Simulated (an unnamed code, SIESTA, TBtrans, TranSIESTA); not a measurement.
# Transport through 1 layer of Cu in Al(111), on the host's in-plane sites (relaxed at zero bias, lead layers held)

Which level of theory is enough for the transmission of 1 layer of Cu in Al(111), on the host's in-plane sites (relaxed at zero bias, lead layers held)? The current runs along the third cell vector; the first and last atoms are layers of the leads.

Main program and level: SIESTA 5.4.2, the unnamed code, TranSIESTA 5.4.2 and TBtrans 5.4.2; PBE, numerical atomic orbitals (DZP), PseudoDojo norm-conserving files converted to PSML; other levels are named step by step, in the first sound run; inputs show where later runs differ.

In doubt: a PseudoDojo file used here is known to give poor structures and forces (step 2), which bears on pressures, cells, forces and phonons.

## 1. The starting structure

The cell holds 15 atoms: 14 Al and 1 Cu. Cell: a = 2.857 Å, b = 2.857 Å, c = 34.361 Å, α = 90.0°, β = 90.0°, γ = 60.0°. Regions: left electrode layer, 3 atoms (3 Al); scattering region, 9 atoms (8 Al and 1 Cu); right electrode layer, 3 atoms (3 Al). The structure's axis is c.

## 2. Relaxing the channel

Contact distances set the coupling to the leads, so they are relaxed before any transport step; the lead layers are held so that they stay copies of the electrode cell.

File RELAX.fdf:

```
SystemLabel RELAX
NumberOfAtoms 15
NumberOfSpecies 2
%block ChemicalSpeciesLabel
  1 13 Al
  2 29 Cu
%endblock ChemicalSpeciesLabel
LatticeConstant 1.0 Ang
%block LatticeVectors
  2.856711 0.000000 0.000000
  1.428356 2.473985 0.000000
  0.000000 0.000000 34.360938
%endblock LatticeVectors
AtomicCoordinatesFormat Ang
%block AtomicCoordinatesAndAtomicSpecies
  0.000000 0.000000 1.166248 1
  1.428356 0.824662 3.498743 1
  2.856711 1.649323 5.831238 1
  0.000000 0.000000 8.163733 1
  1.428356 0.824662 10.496228 1
  2.856711 1.649323 12.828723 1
  0.000000 0.000000 14.847974 2
  1.428356 0.824662 16.867225 1
  2.856711 1.649323 19.199720 1
  0.000000 0.000000 21.532215 1
  1.428356 0.824662 23.864710 1
  2.856711 1.649323 26.197205 1
  0.000000 0.000000 28.529700 1
  1.428356 0.824662 30.862196 1
  2.856711 1.649323 33.194691 1
%endblock AtomicCoordinatesAndAtomicSpecies
XC.Functional GGA
XC.Authors PBE
PAO.BasisSize DZP
PAO.EnergyShift 0.01 Ry
PAO.SplitNorm 0.15
Mesh.Cutoff 300 Ry
ElectronicTemperature 800 K
Spin non-polarized
MaxSCFIterations 100
SCF.MustConverge false
SCF.DM.Tolerance 0.0002
SCF.H.Tolerance 0.002 eV
SCF.Mixer.Method Pulay
SCF.Mixer.Weight 0.05
SCF.Mixer.History 10
WriteMullikenPop 1
%block kgrid.MonkhorstPack
  10 0 0 0.0
  0 10 0 0.0
  0 0 2 0.0
%endblock kgrid.MonkhorstPack
Diag.ParallelOverK true
MD.TypeOfRun Broyden
MD.Steps 40
MD.MaxForceTol 0.05 eV/Ang
MD.MaxDispl 0.15 Ang
Geometry.Must.Converge false
WriteForces true
WriteMDXmol true
%block Geometry.Constraints
  atom [1 -- 3]
  atom [13 -- 15]
%endblock Geometry.Constraints
```

Run with:

```
$ OMP_NUM_THREADS=1 mpirun -n 4 siesta RELAX.fdf > relax.out
```

Numbers of over 12 decimals in the logs are rounded to 6 here.

The log of the run:

```text
[set-up: chosen lines alone; mixer, timer, moment and ruler lines and repeats of a warning are left out throughout]
                           *  WELCOME TO SIESTA  *
reinit: Reading from file RELAX.fdf
reinit: System Label: RELAX
Semicore shell(s) with  8 electrons included in the valence for Cu
%block PAO.Basis                 # Define Basis set
# WARNING: This information might be incomplete!
Al                    2                    # Species label, number of l-shells
 n=3   0   2                         # n, l, Nzeta
   6.130      4.449
   1.000      1.000
 n=3   1   2 P   1                   # n, l, Nzeta, Polarization, NzetaPol
   7.969      5.883
   1.000      1.000
Cu                    5                    # Species label, number of l-shells
 n=3   0   1                         # n, l, Nzeta
   2.152
   1.000
 n=4   0   2                         # n, l, Nzeta
   6.292      4.520
   1.000      1.000
 n=3   1   1                         # n, l, Nzeta
   2.384
   1.000
 n=4   1   1                         # n, l, Nzeta
   6.292
   1.000
 n=3   2   2                         # n, l, Nzeta
   4.057      2.474
   1.000      1.000
%endblock PAO.Basis
siesta: System type = bulk
initatomlists: Number of atoms, orbitals, and projectors:     15   201   270
redata: Spin configuration                          = none
redata: Mesh Cutoff                                 =   300.0000 Ry
redata: Max. number of SCF Iter                     =      100
Total number of electrons:    61.000000
siesta: k-grid: Number of k-points = 116
  [ 1 -- 3 ]
  [ 13 -- 15 ]
                        Begin Broyden opt. move =      0
Attempting to read DM from file... Failed...
InitMesh: MESH = 30 x 30 x 360 = 324000
InitMesh: Mesh cutoff (required, used) =   300.000   303.373 Ry
[...]
iscf     Eharris(eV)        E_KS(eV)     FreeEng(eV)     dDmax    Ef(eV) dHmax(eV)
   scf:    1     4807.247578    -2451.233105    -2451.326454  1.947043 -3.040734780.028021
   scf:    2   118861.369311    29293.552941    29293.505033 15.984070-11.794526**********
   scf:    3   -17498.422551    -3450.187824    -3450.288842 14.404486 -4.493213561.398725
   scf:    4    -2606.681249    -5484.867109    -5484.957423  1.450328 -4.432125229.250466
   scf:    5    -5891.934500    -5702.689707    -5702.773447  0.048284 -4.422352176.861774
   scf:    6     5749.329976    -2762.159776    -2762.245043  0.377900 -4.565330550.037154
   scf:    7    -6908.256530    -5267.500549    -5267.600546  0.245444 -4.425501270.840820
   scf:    8    -5759.882655    -5526.808825    -5526.908666  0.027905 -4.410510220.756531
   scf:    9    -5704.043601    -5617.627466    -5617.722397  0.013689 -4.411540199.937229
   scf:   10    -5975.963933    -5812.112610    -5812.198248  0.086935 -4.417476143.981302
   scf:   11    -5907.260400    -5861.157146    -5861.245760  0.007887 -4.410338127.533495
   scf:   12    -5964.834902    -6034.817476    -6034.918279  0.113217 -4.396333 23.099255
   scf:   13    -6040.749090    -6038.191427    -6038.292827  0.006975 -4.389880 13.920653
   scf:   14    -6038.641711    -6040.115865    -6040.213124  0.020743 -4.377537  4.596390
   scf:   15    -6040.158661    -6040.138813    -6040.235911  0.001127 -4.377927  4.346072
   scf:   16    -6040.380607    -6040.295349    -6040.392944  0.004743 -4.381716  1.610632
[... further lines left out ...]
   scf:    4    -6040.319592    -6040.321991    -6040.419938  0.000518 -4.392336  0.242793
   scf:    5    -6040.320997    -6040.322182    -6040.420141  0.000122 -4.392364  0.223384
   scf:    6    -6040.322536    -6040.322617    -6040.420549  0.000171 -4.392328  0.040939
   scf:    7    -6040.322644    -6040.322646    -6040.420574  0.000057 -4.392302  0.015594
   scf:    8    -6040.322648    -6040.322650    -6040.420575  0.000060 -4.392277  0.030470
   scf:    9    -6040.322659    -6040.322658    -6040.420584  0.000033 -4.392275  0.002619
   scf:   10    -6040.322656    -6040.322657    -6040.420585  0.000012 -4.392278  0.001687
SCF Convergence by DM+H criterion
max |DM_out - DM_in|         :     0.0000115682
max |H_out - H_in|      (eV) :     0.0016874776
SCF cycle converged after 10 iterations
[...]
siesta: E_KS(eV) =            -6040.3227
[...]
Max    0.073197    constrained
[...]
Begin Broyden opt. move =      2
[...]
InitMesh: MESH = 30 x 30 x 360 = 324000
InitMesh: Mesh cutoff (required, used) =   300.000   303.373 Ry
[...]
iscf     Eharris(eV)        E_KS(eV)     FreeEng(eV)     dDmax    Ef(eV) dHmax(eV)
   scf:    1    -5996.375827    -6025.751814    -6025.862525  0.031767 -4.420075 42.344574
   scf:    2   110579.871776    32490.385600    32490.346299 19.834651-21.735309**********
   scf:    3    -8095.137161    -6008.712951    -6008.803897 19.797243 -4.408639 54.352127
   scf:    4    -6034.184642    -6023.259027    -6023.352179  0.009491 -4.394637 39.680033
   scf:    5    -6020.195454    -6021.744570    -6021.837841  0.000651 -4.395943 41.507380
   scf:    6    -6043.740721    -6040.110718    -6040.207278  0.012929 -4.388902  4.239756
   scf:    7    -6037.812778    -6039.718258    -6039.817199  0.004347 -4.395308  7.615079
   scf:    8    -6038.200976    -6039.935084    -6040.031159  0.005650 -4.388217  6.297865
   scf:    9    -6040.408173    -6040.213593    -6040.310265  0.001267 -4.389187  3.360944
   scf:   10    -6040.335022    -6040.325034    -6040.422351  0.001489 -4.390484  0.168355
   scf:   11    -6040.274448    -6040.307091    -6040.404209  0.000621 -4.390095  1.383736
   scf:   12    -6040.321164    -6040.325099    -6040.422482  0.000687 -4.390760  0.129388
   scf:   13    -6040.325182    -6040.325187    -6040.422582  0.000079 -4.390901  0.082764
   scf:   14    -6040.325316    -6040.325267    -6040.422640  0.000040 -4.390887  0.037444
   scf:   15    -6040.325303    -6040.325291    -6040.422654  0.000017 -4.390927  0.002597
   scf:   16    -6040.325292    -6040.325292    -6040.422654  0.000014 -4.390980  0.002411
   scf:   17    -6040.325297    -6040.325294    -6040.422654  0.000023 -4.391085  0.000945
SCF Convergence by DM+H criterion
max |DM_out - DM_in|         :     0.0000233443
max |H_out - H_in|      (eV) :     0.0009445460
SCF cycle converged after 17 iterations
[...]
siesta: E_KS(eV) =            -6040.3253
[...]
Max    0.038084    constrained
[...]
outcoor: Relaxed atomic coordinates (Ang):
[...]
siesta: Final energy (eV):
siesta:  Band Struct. =   -1152.078846
siesta:       Kinetic =    2684.234993
siesta:       Hartree =   11292.571497
siesta:         Edftu =       0.000000
siesta:       Eso     =       0.000000
siesta:    Ext. field =       0.000000
siesta:         Exch. =    -953.927181
siesta:         Corr. =     -92.458811
siesta:     Bulk bias =       0.000000
siesta:   Exch.-corr. =   -1046.385991
siesta:  Ion-electron =  -25353.047244
siesta:       Ion-ion =    6382.301450
siesta:       Ekinion =       0.000000
siesta: D3 dispersion =       0.000000
siesta:         Total =   -6040.325294
siesta:         Fermi =      -4.391085
[...]
WARNING: BASIS_ENTHALPY and BASIS_HARRIS_ENTHALPY files are deprecated. They will be removed in future releases.
[...]
Mulliken Atomic Populations:
Atom #   charge [q] valence [e]  Species
     1     0.000236    2.999764  Al
     2     0.001392    2.998608  Al
     3     0.004683    2.995317  Al
     4     0.014094    2.985906  Al
     5     0.019121    2.980879  Al
     6    -0.261652    3.261652  Al
     7     0.444230   18.555770  Cu
     8    -0.261084    3.261084  Al
     9     0.019261    2.980739  Al
    10     0.012194    2.987806  Al
    11     0.006373    2.993627  Al
    12     0.002723    2.997277  Al
    13    -0.001795    3.001795  Al
    14     0.000221    2.999779  Al
    15     0.000002    2.999998  Al
--------------------
 Total    -0.000000
[...]
Job completed
Job completed
```

Hardware: 4 MPI ranks of Arm Neoverse V1, shared host.

Relaxation path:

```csv
step,energy less that of the first step (eV)
1,0.0000
2,-0.0005
```

The atoms that moved most (Å):

```csv
atom,dx,dy,dz,length
Al5,0.000,0.000,0.015,0.015
Al9,0.000,0.000,-0.015,0.015
Al8,0.000,0.000,-0.008,0.008
Al6,0.000,0.000,0.008,0.008
Al12,0.000,0.000,-0.007,0.007
Al11,0.000,0.000,0.006,0.006
```

Numbers from this step:

| Item | Value |
| --- | --- |
| free energy | -6040.4227 eV |
| Fermi energy | -4.391 eV |
| orbitals | 201 |
| largest force component on a free atom | 0.03808 eV/Å |
| geometry steps | 3 |

The path lists 2 of the run's 3 geometries; the energy of the last one is missing from the table. From the first geometry to the last the energy changes by -0.00309 eV.

## 3. The same cell by plane waves

This step: PBE, plane waves with PAW; transmission by layers (unnamed code).

Plane waves have no basis tied to the atoms, so this run checks the orbital bases from outside. It uses PAW potentials and a periodic cell whose end atoms stand for the leads. Level: PBE, plane waves with PAW; transmission by layers.

File input.yaml:

```yaml
crystal:
  lattice:
    - [2.856711396, 0.0, 0.0]
    - [1.428355698, 2.4739846402, 0.0]
    - [0.0, 0.0, 34.3609381647]
  atoms:
    - { symbol: Al, position: [0.0, 0.0, 0.0339410989] }
    - { symbol: Al, position: [0.3333333475, 0.3333335165, 0.1018232676] }
    - { symbol: Al, position: [0.666666547, 0.666666629, 0.1697054363] }
    - { symbol: Al, position: [-1.28e-08, -8.6e-09, 0.237691324] }
    - { symbol: Al, position: [0.3333332134, 0.3333333811, 0.3059126947] }
    - { symbol: Al, position: [0.6666669591, 0.6666670626, 0.3735940832] }
    - { symbol: Cu, position: [-8.6e-09, 9.0e-09, 0.4321108217] }
    - { symbol: Al, position: [0.333332937, 0.3333330774, 0.4906377832] }
    - { symbol: Al, position: [0.6666666817, 0.6666667642, 0.5583271451] }
    - { symbol: Al, position: [1.33e-08, 7.9e-09, 0.6265560328] }
    - { symbol: Al, position: [0.3333333022, 0.3333334521, 0.6947087994] }
    - { symbol: Al, position: [0.6666665658, 0.6666666773, 0.7622085717] }
    - { symbol: Al, position: [0.0, 0.0, 0.8302945591] }
    - { symbol: Al, position: [0.3333333475, 0.3333335165, 0.8981767569] }
    - { symbol: Al, position: [0.666666547, 0.666666629, 0.9660589256] }
kpoints:
  mp_grid: { grid: [10, 10, 1] }
hamiltonian:
  xc: pbe
scf:
  occupations: { method: fermi_dirac, width: 0.05 }
output:
  transmission: { leads: [[0, 3]], e_range: [-1.0, 1.0], de: 0.04, kmesh: [18, 18] }
  write_potential: true
  write_density: true
  volumetric_format: npy
```

Run with:

```
$ dft run input.yaml --threads 4 --pin off --max-ram 8192MiB --backend cpu --events-out ev --progress --plain --runs-dir out
```

The log of the run:

```text
Warning: the atoms were moved onto the symmetric positions of the space group found under crystal.symmetry.tolerance 1.0e-5 (fractional; no operation is sought that the atoms, as they stand in a round, miss by more than twice it, and no atom is moved by as much as it), and the run uses the moved positions. Before a round's move an operation carried an atom to 2.93e-6 Å from where it should land, the largest such dist [...]
Engine: dft, aarch64-unknown-linux-gnu
Pseudopotentials: kind: paw
Pseudopotential: Al, paw, valence charge 3, recommended cutoff 420 eV (normal), Al.paw
Pseudopotential: Cu, paw, valence charge 19, recommended cutoff 420 eV (normal), Cu.paw
Functional definition: PBE
  parameter kappa = 0.804
  parameter beta = 0.066725
  exchange = pbe_x(kappa = kappa, mu = beta*pi^2/3)
  correlation = pbe_c(beta = beta)
Crystal: 15 atoms, lattice volume = 242.845 Å³
Basis set: ecut = 420 eV, 4795 PW (Γ)
Bands: 46, of which v1, the nominal top of the filled ones, is band 31 counted from 1 (30 counted from 0)
Symmetry: 6 space group operations
Space group: P3m1 (ITA 156), of the structure as read, at distance tolerance 6.2e-5 Å
k-points: 14 of 100 (time reversal used)
Non-local potential: Al, projectors of the file, l = 0: 2, l = 1: 2, l = 2: 1
Non-local potential: Cu, projectors of the file, l = 0: 3, l = 1: 2, l = 2: 3, l = 3: 1
PAW form: soft (Blöchl's): semilocal exchange-correlation on the pseudo side does not see the compensation charge
PAW one-centre angular grid: Al, 110 points (default); XC on 64 Gauss nodes
PAW one-centre angular grid: Cu, 590 points (default); XC on 64 Gauss nodes
Initial density: superposition of atomic densities (neutral atoms: chi_scale 0, normalization atom), corrected by the library's trained network
Initial wavefunctions: pseudopotential atomic-orbital guess
Functional: x = pbe(κ = 0.804, μ = 0.219515), c = pbe(β = 0.066725)
SCF iter   1: F=—  HF=-14150.438726 eV  |F-HF|=—  |Δ(HF+E_count)|=         —  Δρ=2.94e-3  dr2=8.90e-1  ethr=1.77e-3  ⟨swp⟩=6.9  Hψ=2963  notcnv=0  defer=18
preconditioner: auto → Kerker (q_TF=auto, 2.167 Å⁻¹)  [metal: Δε(μ)=0.039 eV  Ē_g=7.314 eV  σ=0.050 eV  W_gap=0.19  n_scr=22 (ndim 8)  ℏωp=17.3 eV  f_vac=0.000  D(μ)=5.04/eV (n_scr^D=20)]
SCF iter   2: F=—  HF=-14150.430957 eV  |F-HF|=—  |Δ(HF+E_count)|=   7.77e-3  Δρ=1.32e-3  dr2=3.94e-1  ethr=1.46e-3  ⟨swp⟩=1.0  Hψ=756  notcnv=0  defer=23
SCF iter   3: F=—  HF=-14150.427307 eV  |F-HF|=—  |Δ(HF+E_count)|=   3.65e-3  Δρ=3.23e-3  dr2=5.59e-2  ethr=6.46e-4  ⟨swp⟩=1.4  Hψ=563  notcnv=0  defer=31
SCF iter   4: F=—  HF=-14150.423590 eV  |F-HF|=—  |Δ(HF+E_count)|=   3.72e-3  Δρ=3.21e-4  dr2=2.87e-3  ethr=9.16e-5  ⟨swp⟩=2.0  Hψ=855  notcnv=0  defer=37
SCF iter   5: F=—  HF=-14150.423543 eV  |F-HF|=—  |Δ(HF+E_count)|=   4.70e-5  Δρ=8.84e-5  dr2=1.44e-3  ethr=4.70e-6  ⟨swp⟩=1.1  Hψ=581  notcnv=0  defer=37
SCF iter   6: F=—  HF=-14150.423520 eV  |F-HF|=—  |Δ(HF+E_count)|=   2.28e-5  Δρ=4.29e-5  dr2=3.10e-4  ethr=2.36e-6  ⟨swp⟩=1.0  Hψ=555  notcnv=0  defer=37
SCF iter   7: F=—  HF=-14150.423508 eV  |F-HF|=—  |Δ(HF+E_count)|=   1.22e-5  Δρ=1.23e-5  dr2=2.35e-5  ethr=5.08e-7  ⟨swp⟩=1.0  Hψ=555  notcnv=0  defer=37
SCF iter   8: F=—  HF=-14150.423528 eV  |F-HF|=—  |Δ(HF+E_count)|=   2.04e-5  Δρ=1.73e-6  dr2=2.39e-7  ethr=3.86e-8  ⟨swp⟩=1.1  Hψ=601  notcnv=0  defer=56
SCF iter   9: F=-14150.423528 eV  HF=-14150.423528 eV  |F-HF|=2.92e-9  |Δ(HF+E_count)|=   5.01e-9  Δρ=2.79e-7  dr2=3.06e-9  ethr=1.64e-10  ⟨swp⟩=12.2  Hψ=2175  notcnv=0
SCF 1 converged in 9 iterations: F = -14150.423528 eV  dr2 = 3.06e-9
  greatest PAW one-centre occupation: 1.000 electrons in one spin orbital (limit 2), on the Cu atom at site 6 (counted from 0), in its partial waves of l = 0
transmission: 162 of 1591 steps passed
transmission: 319 of 1591 steps passed
[...]
transmission: 1591 of 1591 steps passed
SCF converged after 9 iterations
Free energy (F): -14150.423528 eV
Harris-Foulkes:  -14150.423528 eV  (|F-HF|=2.92e-9)
Internal energy: -14150.376958 eV  (E = F + TS)
E sigma→0 (E₀):  -14150.400243 eV
Entropy (-TS):   -0.046570 eV (-3.105 meV/atom)
Fermi energy:    8.455093 eV
--- Per-component energies (eV) ---
  E_band       = -362.417222
  E_kinetic    = 618.606085
  E_local      = -23599.667667  (includes V_loc(G=0)·N_el)
  E_nonlocal   = 532.798668
  E_hartree    = 11554.442966
  E_xc         = -645.810121
  E_vxc        = -520.986800  (∫ρ·V_xc dr)
  E_paw        = -8204.979807  (= ΣΔE_a)
  E_vpaw       = -502.045533  (= ΣTr[D̂ρ^β])
  E_aug_tail   = 0.000233  (compensation charges beyond the density's cutoff)
  E_ewald      = 5594.232685
  E_smearing   = -0.046570  (= −TS)
  E_closure    = 0.000000  (closes the sum)
  Σ components = -14150.423528   (vs F -14150.423528, Δ=0.00e0)
--- Band table (eV; the first three rows and the last of 14) ---
  k-point 0: bands = [... 27 lower, 7.5231, 9.3461, 9.7141, 11.7736, 12.1080, 14.3660, 14.6716, 17.0573, ... 11 higher]
  k-point 1: bands = [... 27 lower, 7.7261, 9.5711, 9.9126, 11.9750, 12.2881, 14.4985, 14.7949, 15.8645, ... 11 higher]
  k-point 2: bands = [... 27 lower, 8.3293, 10.1525, 10.4629, 11.8336, 12.3356, 12.4383, 12.5066, 12.7347, ... 11 higher]
  k-point 13: bands = [... 27 lower, 6.6179, 6.6870, 6.9160, 6.9269, 6.9749, 7.1302, 7.3584, 7.5144, ... 11 higher]
--- Transmission ---
  basis      : 61 plane waves across, 43 finite elements along
  points     : 37, standing for a mesh of 18 x 18
  energies   : 51 from -1.000000 to 1.000000 eV about the Fermi level, 0.040000 eV apart; the leads are filled to 0.000000 eV, and channels, transmission and decay are at 0.000000 eV
  crystal 0  : Al3, at the sites [0, 3], period 6.9982 Å, over 25.66 Å; its Hamiltonian steps by up to 20.4 meV
    offset         : up to 0.0068 Å between an atom of the period and one for which it stands
    channels       : 1.373457e0 a spin
    conductance    : none, the energies end too early or step too widely for 300 K: set another output.transmission.e_range or a lower de, or, where they end at an eighth of basis.ecutwfc, a higher one
    slowest decay  : 0.0906 /Å at (-0.3333, 0.3333)
  junction   : crystal 0 to crystal 0, -0.70 to 26.66 Å
    transmission   : 8.414649e-1 a spin
    conductance    : none, the energies end too early or step too widely for 300 K: set another output.transmission.e_range or a lower de, or, where they end at an eighth of basis.ecutwfc, a higher one
```

Run time: 32 s. Hardware: 4 threads; peak memory 0.59 GiB.

In the SCF lines HF is the Harris–Foulkes energy and dr2 the Hartree energy of the density residual, in eV; the loop may stop once dr2 is under the threshold and the program's other checks hold. Hψ counts applications of the Hamiltonian.

Numbers from this step:

| Item | Value |
| --- | --- |
| free energy | -14150.4235 eV |
| transmission at the Fermi level | 0.8415 |

One spin. Transmission against energy, zero at the Fermi level:

```csv
energy (eV),transmission
-1.000,0.783
-0.920,0.794
-0.880,0.795
-0.840,0.798
-0.800,0.795
-0.720,0.791
-0.640,0.790
-0.600,0.788
-0.520,0.782
-0.440,0.778
-0.360,0.785
-0.320,0.797
-0.240,0.790
-0.160,0.818
-0.120,0.823
-0.040,0.851
0.000,0.841
0.040,0.821
0.120,0.836
0.160,0.823
0.240,0.875
0.320,0.890
0.360,0.900
0.400,0.911
0.440,0.910
0.520,0.890
0.600,0.891
0.640,0.904
0.720,0.951
0.800,0.969
0.840,0.972
0.880,0.960
0.920,0.947
1.000,0.959
```

One spin. Table of open channels of the lead by energy, zero at the Fermi level:

```csv
energy (eV),open channels of the lead
-1.000,1.23
-0.920,1.21
-0.880,1.21
-0.800,1.24
-0.720,1.28
-0.640,1.28
-0.600,1.24
-0.520,1.24
-0.440,1.26
-0.360,1.28
-0.320,1.28
-0.240,1.32
-0.160,1.30
-0.120,1.34
-0.040,1.37
0.000,1.37
0.040,1.30
0.120,1.37
0.160,1.39
0.240,1.43
0.320,1.44
0.360,1.45
0.440,1.48
0.520,1.48
0.600,1.48
0.640,1.48
0.720,1.48
0.800,1.48
0.880,1.60
0.920,1.56
1.000,1.54
```

The transmission at the Fermi level is 0.841.

At the Fermi level the transmission is 0.841.

(Part 1 of 5 ends here.)

[Logs are printed without paths, hosts, clocks, repeated set-up lines and the standing remarks that a program may print on its own settings, such as how far it seeks lower states.]

[Hosts, paths, dates, database ids (printed as entryN), source tags and the programs' standing remarks are cut or masked in the printed files.]

[The hand estimate by Mott's formula is printed only where it lies within 25 % of the full integral.]
